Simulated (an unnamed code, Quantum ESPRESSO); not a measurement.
# Na3SBr (invented, antiperovskite type): band edges in two programs, part 4 of 6

How far can the band-edge numbers of Na3SBr (invented, antiperovskite type) be trusted? Compute them twice, with different programs.

Quantum ESPRESSO 7.5 and the unnamed code; DFT LDA, scalar-relativistic, plane waves, GBRV ultrasoft pseudopotentials (the session's first sound run).

So far. Step 4 (Effective masses, Quantum ESPRESSO): The refined gap is 2.403 eV, within a few meV of the value on the ground-state mesh. The valence top is threefold here, which spin–orbit coupling would split. Step 6 (Deformation potentials, Quantum ESPRESSO): One per cent more volume, by uniform scaling, moves the gap of 2.40 eV by -15 meV.

### 7. Zone-centre phonons and dielectric response, Quantum ESPRESSO

Polar scattering is set by the two dielectric constants and the longitudinal optical modes, which linear response at the zone centre gives.

This step: DFT LDA, scalar-relativistic, plane waves, GBRV ultrasoft pseudopotentials (Quantum ESPRESSO 7.5).

File ph.in:

```
phonons
&INPUTPH
  prefix = 'x'
  outdir = './tmp'
  fildyn = 'g.dyn'
  tr2_ph = 1.0d-16
  epsil  = .true.
/
0.000000000 0.000000000 0.000000000
```

File scf.in:

```
&CONTROL
  calculation = 'scf'
  prefix      = 'x'
  outdir      = './tmp'
  pseudo_dir  = './pseudo'
  tprnfor     = .true.
  tstress     = .true.
/
&SYSTEM
  ibrav       = 0
  nat         = 5
  ntyp        = 3
  ecutwfc     = 45.0
  ecutrho     = 270.0
  occupations = 'fixed'
  nbnd        = 22
/
&ELECTRONS
  conv_thr         = 1.0d-12
  mixing_beta      = 0.7
  electron_maxstep = 100
/
ATOMIC_SPECIES
 Br     79.9040  Br.upf
 S      32.0600  S.upf
 Na     22.9898  Na.upf
CELL_PARAMETERS angstrom
     5.105596298    0.000000000    0.000000000
     0.000000000    5.105596298    0.000000000
     0.000000000    0.000000000    5.105596298
ATOMIC_POSITIONS crystal
 Br     0.000000000   0.000000000   0.000000000
 S      0.500000000   0.500000000   0.500000000
 Na     0.500000000   0.500000000   0.000000000
 Na     0.500000000   0.000000000   0.500000000
 Na     0.000000000   0.500000000   0.500000000
K_POINTS automatic
 4 4 4 0 0 0
```

Started as:

```console
> OMP_NUM_THREADS=1 mpirun -n 4 ph.x -nk 4 -in ph.in > ph.out
```

Log:

```text
[banner, memory and clock lines left out]
Program PHONON v.7.5

     ./tmp/x.save/

     IMPORTANT: XC functional enforced from input :
     Exchange-correlation= PZ
                           (   1   1   0   0   0   0   0)
     Any further DFT definition will be discarded
     Please, verify this is what you really want

     G-vector sticks info

     Reading collected, re-writing distributed wavefunctions in ./tmp/

     Number and degeneracy of irreps per q-point
       N         xq(1)         xq(2)         xq(3)   N irreps
       1   0.000000000   0.000000000   0.000000000       5
        3   3   3   3   3

     Calculation of q =    0.0000000   0.0000000   0.0000000

     phonons

     bravais-lattice index     =            0
     lattice parameter (alat)  =       9.6482  a.u.
     unit-cell volume          =     898.1234 (a.u.)^3
     number of atoms/cell      =            5
     number of atomic types    =            3
     kinetic-energy cut-off    =      45.0000  Ry
     charge density cut-off    =     270.0000  Ry
     convergence threshold     =      1.0E-16
     beta                      =       0.7000
     number of iterations used =            4
     Exchange-correlation= PZ
                           (   1   1   0   0   0   0   0)

     celldm(1)=    9.64818  celldm(2)=    0.00000  celldm(3)=    0.00000
     celldm(4)=    0.00000  celldm(5)=    0.00000  celldm(6)=    0.00000

     crystal axes: (cart. coord. in units of alat)
               a(1) = (  1.0000  0.0000  0.0000 )
               a(2) = (  0.0000  1.0000  0.0000 )
               a(3) = (  0.0000  0.0000  1.0000 )

     reciprocal axes: (cart. coord. in units 2 pi/alat)
               b(1) = (  1.0000  0.0000  0.0000 )
               b(2) = (  0.0000  1.0000  0.0000 )
               b(3) = (  0.0000  0.0000  1.0000 )

     Atoms inside the unit cell:

     Cartesian axes

     site n.  atom      mass           positions (alat units)
        1  Br     79.9040   tau(    1) = (    0.00000    0.00000    0.00000  )
        2  S      32.0600   tau(    2) = (    0.50000    0.50000    0.50000  )
        3  Na     22.9898   tau(    3) = (    0.50000    0.50000    0.00000  )
        4  Na     22.9898   tau(    4) = (    0.50000    0.00000    0.50000  )
        5  Na     22.9898   tau(    5) = (    0.00000    0.50000    0.50000  )

     Computing dynamical matrix for
                    q = (   0.0000000   0.0000000   0.0000000 )

     49 Sym.Ops. (with q -> -q+G )

     G cutoff =  636.6411  (  67283 G-vectors)     FFT grid: ( 54, 54, 54)
     G cutoff =  424.4274  (  36449 G-vectors)  smooth grid: ( 45, 45, 45)
     number of k points=    10
                       cart. coord. in units 2pi/alat
        k(    1) = (   0.0000000   0.0000000   0.0000000), wk =   0.0312500
        k(    2) = (   0.0000000   0.0000000   0.2500000), wk =   0.1875000
        k(    3) = (   0.0000000   0.0000000  -0.5000000), wk =   0.0937500
        k(    4) = (   0.0000000   0.2500000   0.2500000), wk =   0.3750000
        k(    5) = (   0.0000000   0.2500000  -0.5000000), wk =   0.3750000
        k(    6) = (   0.0000000  -0.5000000  -0.5000000), wk =   0.0937500
        k(    7) = (   0.2500000   0.2500000   0.2500000), wk =   0.2500000
        k(    8) = (   0.2500000   0.2500000  -0.5000000), wk =   0.3750000
        k(    9) = (   0.2500000  -0.5000000  -0.5000000), wk =   0.1875000
        k(   10) = (  -0.5000000  -0.5000000  -0.5000000), wk =   0.0312500

     PseudoPot. # 1 for Br read from file:
     ./pseudo/Br.upf
     Pseudo is Ultrasoft + core correction, Zval =  7.0
     Using radial grid of  879 points,  6 beta functions with:
                l(1) =   0
                l(2) =   0
                l(3) =   1
                l(4) =   1
                l(5) =   2
                l(6) =   2
     Q(r) pseudized with  8 coefficients,  rinner =    1.100   1.100   1.100
                                                       1.100   1.100

     PseudoPot. # 2 for S  read from file:
     ./pseudo/S.upf
     Pseudo is Ultrasoft + core correction, Zval =  6.0
     Using radial grid of  907 points,  6 beta functions with:
                l(1) =   0
                l(2) =   0
                l(3) =   1
                l(4) =   1
                l(5) =   2
                l(6) =   2
     Q(r) pseudized with  8 coefficients,  rinner =    1.300   1.300   1.300
                                                       1.300   1.300

     PseudoPot. # 3 for Na read from file:
     ./pseudo/Na.upf
     Pseudo is Ultrasoft, Zval =  9.0
     Using radial grid of  819 points,  5 beta functions with:
                l(1) =   0
                l(2) =   0
                l(3) =   1
                l(4) =   1
                l(5) =   2
     Q(r) pseudized with  8 coefficients,  rinner =    1.250   1.250   1.250
                                                       1.250   1.250

     Mode symmetry, O_h (m-3m)  point group:

     Electric field:
     Dielectric constant
     Born effective charges as d Force / d E

     Atomic displacements:
     There are    5 irreducible representations

     Representation     1      3 modes -  To be done

     Representation     2      3 modes -  To be done

     Representation     3      3 modes -  To be done

     Representation     4      3 modes -  To be done

     Representation     5      3 modes -  To be done

     Alpha used in Ewald sum =   2.5000

     Electric Fields Calculation

      thresh= 1.000E-02 alpha_mix =  0.700 |ddv_scf|^2 =  9.969E-08

      thresh= 3.157E-05 alpha_mix =  0.700 |ddv_scf|^2 =  1.756E-08

      thresh= 1.325E-05 alpha_mix =  0.700 |ddv_scf|^2 =  4.264E-10

      thresh= 2.065E-06 alpha_mix =  0.700 |ddv_scf|^2 =  1.849E-11

      thresh= 4.300E-07 alpha_mix =  0.700 |ddv_scf|^2 =  4.951E-13

      thresh= 7.036E-08 alpha_mix =  0.700 |ddv_scf|^2 =  4.852E-15

      thresh= 6.966E-09 alpha_mix =  0.700 |ddv_scf|^2 =  3.437E-17

     End of electric fields calculation

          Dielectric constant in cartesian axis

          (       3.245778614       0.000000000       0.000000000 )
          (       0.000000000       3.245778614       0.000000000 )
          (       0.000000000       0.000000000       3.245778614 )

          Effective charges (d Force / dE) in cartesian axis without acoustic sum rule applied (asr)

           atom    1  Br    Mean Z*:       -1.39289
      Ex  (       -1.39289        0.00000        0.00000 )
      Ey  (        0.00000       -1.39289        0.00000 )
      Ez  (        0.00000        0.00000       -1.39289 )
           atom    2  S     Mean Z*:       -1.70861
      Ex  (       -1.70861        0.00000        0.00000 )
      Ey  (        0.00000       -1.70861        0.00000 )
[...]
Ez  (        0.00000        0.00000        1.00201 )

          Effective charges Sum: Mean:       -0.00298
             -0.00298        0.00000        0.00000
              0.00000       -0.00298        0.00000
              0.00000        0.00000       -0.00298

          Effective charges (d Force / dE) in cartesian axis with asr applied:
           atom    1  Br    Mean Z*:       -1.39229
      E*x (       -1.39229        0.00000        0.00000 )
      E*y (        0.00000       -1.39229        0.00000 )
      E*z (        0.00000        0.00000       -1.39229 )
           atom    2  S     Mean Z*:       -1.70802
      E*x (       -1.70802        0.00000        0.00000 )
      E*y (        0.00000       -1.70802        0.00000 )
      E*z (        0.00000        0.00000       -1.70802 )
           atom    3  Na    Mean Z*:        1.03344
      E*x (        1.00261        0.00000        0.00000 )
      E*y (        0.00000        1.00261        0.00000 )
      E*z (        0.00000        0.00000        1.09510 )
           atom    4  Na    Mean Z*:        1.03344
      E*x (        1.00261        0.00000        0.00000 )
      E*y (        0.00000        1.09510        0.00000 )
      E*z (        0.00000        0.00000        1.00261 )
           atom    5  Na    Mean Z*:        1.03344
      E*x (        1.09510        0.00000        0.00000 )
      E*y (        0.00000        1.00261        0.00000 )
      E*z (        0.00000        0.00000        1.00261 )

     Representation #   1 modes #   1   2   3

     Self-consistent Calculation

      thresh= 1.000E-02 alpha_mix =  0.700 |ddv_scf|^2 =  3.482E-07

      thresh= 5.901E-05 alpha_mix =  0.700 |ddv_scf|^2 =  6.725E-08

      thresh= 2.593E-05 alpha_mix =  0.700 |ddv_scf|^2 =  2.450E-09

      thresh= 4.950E-06 alpha_mix =  0.700 |ddv_scf|^2 =  1.968E-11

      thresh= 4.436E-07 alpha_mix =  0.700 |ddv_scf|^2 =  9.583E-13

      thresh= 9.789E-08 alpha_mix =  0.700 |ddv_scf|^2 =  1.265E-14

      thresh= 1.125E-08 alpha_mix =  0.700 |ddv_scf|^2 =  4.330E-16

      thresh= 2.081E-09 alpha_mix =  0.700 |ddv_scf|^2 =  5.677E-18

     End of self-consistent calculation

     Convergence has been achieved

     Representation #   2 modes #   4   5   6

     Self-consistent Calculation

      thresh= 1.000E-02 alpha_mix =  0.700 |ddv_scf|^2 =  9.100E-08

[...]
End of self-consistent calculation

     Convergence has been achieved

     Representation #   3 modes #   7   8   9

     Self-consistent Calculation

[...]
End of self-consistent calculation

     Convergence has been achieved

     Representation #   4 modes #  10  11  12

     Self-consistent Calculation

[...]
thresh= 1.199E-08 alpha_mix =  0.700 |ddv_scf|^2 =  1.143E-15

      thresh= 3.380E-09 alpha_mix =  0.700 |ddv_scf|^2 =  4.075E-18

     End of self-consistent calculation

     Convergence has been achieved

     Representation #   5 modes #  13  14  15

     Self-consistent Calculation

      thresh= 1.000E-02 alpha_mix =  0.700 |ddv_scf|^2 =  1.947E-07

      thresh= 4.412E-05 alpha_mix =  0.700 |ddv_scf|^2 =  2.289E-09

      thresh= 4.785E-06 alpha_mix =  0.700 |ddv_scf|^2 =  8.589E-12

      thresh= 2.931E-07 alpha_mix =  0.700 |ddv_scf|^2 =  7.100E-14

      thresh= 2.665E-08 alpha_mix =  0.700 |ddv_scf|^2 =  1.511E-16

      thresh= 1.229E-09 alpha_mix =  0.700 |ddv_scf|^2 =  3.494E-18

     End of self-consistent calculation

     Convergence has been achieved

     Number of q in the star =    1
     List of q in the star:
          1   0.000000000   0.000000000   0.000000000

          Dielectric constant in cartesian axis

          (       3.245778614       0.000000000       0.000000000 )
          (       0.000000000       3.245778614       0.000000000 )
          (       0.000000000       0.000000000       3.245778614 )

          Effective charges (d Force / dE) in cartesian axis without acoustic sum rule applied (asr)

           atom    1  Br    Mean Z*:       -1.39289
      Ex  (       -1.39289        0.00000        0.00000 )
      Ey  (        0.00000       -1.39289        0.00000 )
      Ez  (        0.00000        0.00000       -1.39289 )
           atom    2  S     Mean Z*:       -1.70861
      Ex  (       -1.70861        0.00000        0.00000 )
      Ey  (        0.00000       -1.70861        0.00000 )
      Ez  (        0.00000        0.00000       -1.70861 )
           atom    3  Na    Mean Z*:        1.03284
      Ex  (        1.00201        0.00000        0.00000 )
      Ey  (        0.00000        1.00201        0.00000 )
      Ez  (        0.00000        0.00000        1.09450 )
           atom    4  Na    Mean Z*:        1.03284
      Ex  (        1.00201        0.00000        0.00000 )
      Ey  (        0.00000        1.09450        0.00000 )
      Ez  (        0.00000        0.00000        1.00201 )
           atom    5  Na    Mean Z*:        1.03284
      Ex  (        1.09450        0.00000        0.00000 )
      Ey  (        0.00000        1.00201        0.00000 )
      Ez  (        0.00000        0.00000        1.00201 )

          Effective charges Sum: Mean:       -0.00298
             -0.00298        0.00000        0.00000
              0.00000       -0.00298        0.00000
              0.00000        0.00000       -0.00298

          Effective charges (d Force / dE) in cartesian axis with asr applied:
           atom    1  Br    Mean Z*:       -1.39229
      E*x (       -1.39229        0.00000        0.00000 )
      E*y (        0.00000       -1.39229        0.00000 )
      E*z (        0.00000        0.00000       -1.39229 )
           atom    2  S     Mean Z*:       -1.70802
      E*x (       -1.70802        0.00000        0.00000 )
      E*y (        0.00000       -1.70802        0.00000 )
      E*z (        0.00000        0.00000       -1.70802 )
           atom    3  Na    Mean Z*:        1.03344
      E*x (        1.00261        0.00000        0.00000 )
      E*y (        0.00000        1.00261        0.00000 )
      E*z (        0.00000        0.00000        1.09510 )
           atom    4  Na    Mean Z*:        1.03344
      E*x (        1.00261        0.00000        0.00000 )
      E*y (        0.00000        1.09510        0.00000 )
      E*z (        0.00000        0.00000        1.00261 )
           atom    5  Na    Mean Z*:        1.03344
      E*x (        1.09510        0.00000        0.00000 )
      E*y (        0.00000        1.00261        0.00000 )
      E*z (        0.00000        0.00000        1.00261 )

     Diagonalizing the dynamical matrix

     q = (    0.000000000   0.000000000   0.000000000 )

 **************************************************************************
     freq (    1) =      -1.845861 [THz] =     -61.571309 [cm-1]
     freq (    2) =      -1.845861 [THz] =     -61.571309 [cm-1]
     freq (    3) =      -1.845861 [THz] =     -61.571309 [cm-1]
     freq (    4) =      -1.354101 [THz] =     -45.167937 [cm-1]
     freq (    5) =      -1.354101 [THz] =     -45.167937 [cm-1]
     freq (    6) =      -1.354101 [THz] =     -45.167937 [cm-1]
     freq (    7) =       0.142777 [THz] =       4.762513 [cm-1]
     freq (    8) =       0.142777 [THz] =       4.762513 [cm-1]
     freq (    9) =       0.142777 [THz] =       4.762513 [cm-1]
     freq (   10) =       3.339931 [THz] =     111.408107 [cm-1]
     freq (   11) =       3.339931 [THz] =     111.408107 [cm-1]
     freq (   12) =       3.339931 [THz] =     111.408107 [cm-1]
     freq (   13) =      10.953900 [THz] =     365.382789 [cm-1]
     freq (   14) =      10.953900 [THz] =     365.382789 [cm-1]
     freq (   15) =      10.953900 [THz] =     365.382789 [cm-1]
 **************************************************************************

     Mode symmetry, O_h (m-3m)  point group:

     freq (   1-   3) =        -61.6  [cm-1]   --> T_1u G_15  G_4- I
     freq (   4-   6) =        -45.2  [cm-1]   --> T_2u G_25  G_5-
     freq (   7-   9) =          4.8  [cm-1]   --> T_1u G_15  G_4- I
     freq (  10-  12) =        111.4  [cm-1]   --> T_1u G_15  G_4- I
     freq (  13-  15) =        365.4  [cm-1]   --> T_1u G_15  G_4- I
```

ε∞:

```
3.25 0.00 0.00
0.00 3.25 0.00
0.00 0.00 3.25
```

Born charge (rows field, columns displacement), before the sum rule (e), principal values of the symmetric part by kind of site:

```
atom  atoms with these values    low  middle   high   mean
 Br1                        1  -1.39   -1.39  -1.39  -1.39
  S2                        1  -1.71   -1.71  -1.71  -1.71
 Na3                        3   1.00    1.00   1.09   1.03
```

In full for S2:

```
-1.71  0.00  0.00
 0.00 -1.71  0.00
 0.00  0.00 -1.71
```

Normalised displacements of the dynamical-matrix file; no sum rule. Modes at Γ, with each element's share of the kinetic energy (negative means imaginary):

```
mode  frequency (cm⁻¹)          symmetry  Br %  S %  Na %
   1             -61.6  T_1u G_15 G_4- I    44    0    56
   2             -61.6  T_1u G_15 G_4- I    44    0    56
   3             -61.6  T_1u G_15 G_4- I    44    0    56
   4             -45.2    T_2u G_25 G_5-     0    0   100
   5             -45.2    T_2u G_25 G_5-     0    0   100
   6             -45.2    T_2u G_25 G_5-     0    0   100
   7               4.8  T_1u G_15 G_4- I    44   18    39
   8               4.8  T_1u G_15 G_4- I    44   18    39
   9               4.8  T_1u G_15 G_4- I    44   18    39
  10             111.4  T_1u G_15 G_4- I    13   43    44
  11             111.4  T_1u G_15 G_4- I    13   43    44
  12             111.4  T_1u G_15 G_4- I    13   43    44
  13             365.4  T_1u G_15 G_4- I     0   39    61
  14             365.4  T_1u G_15 G_4- I     0   39    61
  15             365.4  T_1u G_15 G_4- I     0   39    61
```

Displacements in mode 1 (-61.6 cm⁻¹), the largest set to 1:
```
Br1  0.00 -0.01 -0.67
S2   0.00  0.00  0.09
Na3 -0.01  0.01  0.17
Na4 -0.01  0.00  1.00
Na5  0.00  0.01  1.00
```

Displacements in mode 6 (-45.2 cm⁻¹), the largest set to 1:
```
Br1  0.00  0.00  0.00
S2   0.00  0.00  0.00
Na3 -0.06  1.00  0.00
Na4  0.06  0.00 -0.21
Na5  0.00 -1.00  0.21
```

The ε∞ is isotropic, 3.25. Mean Born charge (rows field, columns displacement), before the sum rule: Br1 -1.39, S2 -1.71, Na3 1.03 e.

(Continued in part 5 of 6.)

[Launcher and loader lines and one remark on files are left out of these logs.]

[Logs are printed without paths, hosts, clocks, repeated set-up lines and the standing remarks that a program may print on its own settings, such as how far it seeks lower states.]

[Hosts, paths, dates, database ids (printed as entryN), source tags and the programs' standing remarks are cut or masked in the printed files.]
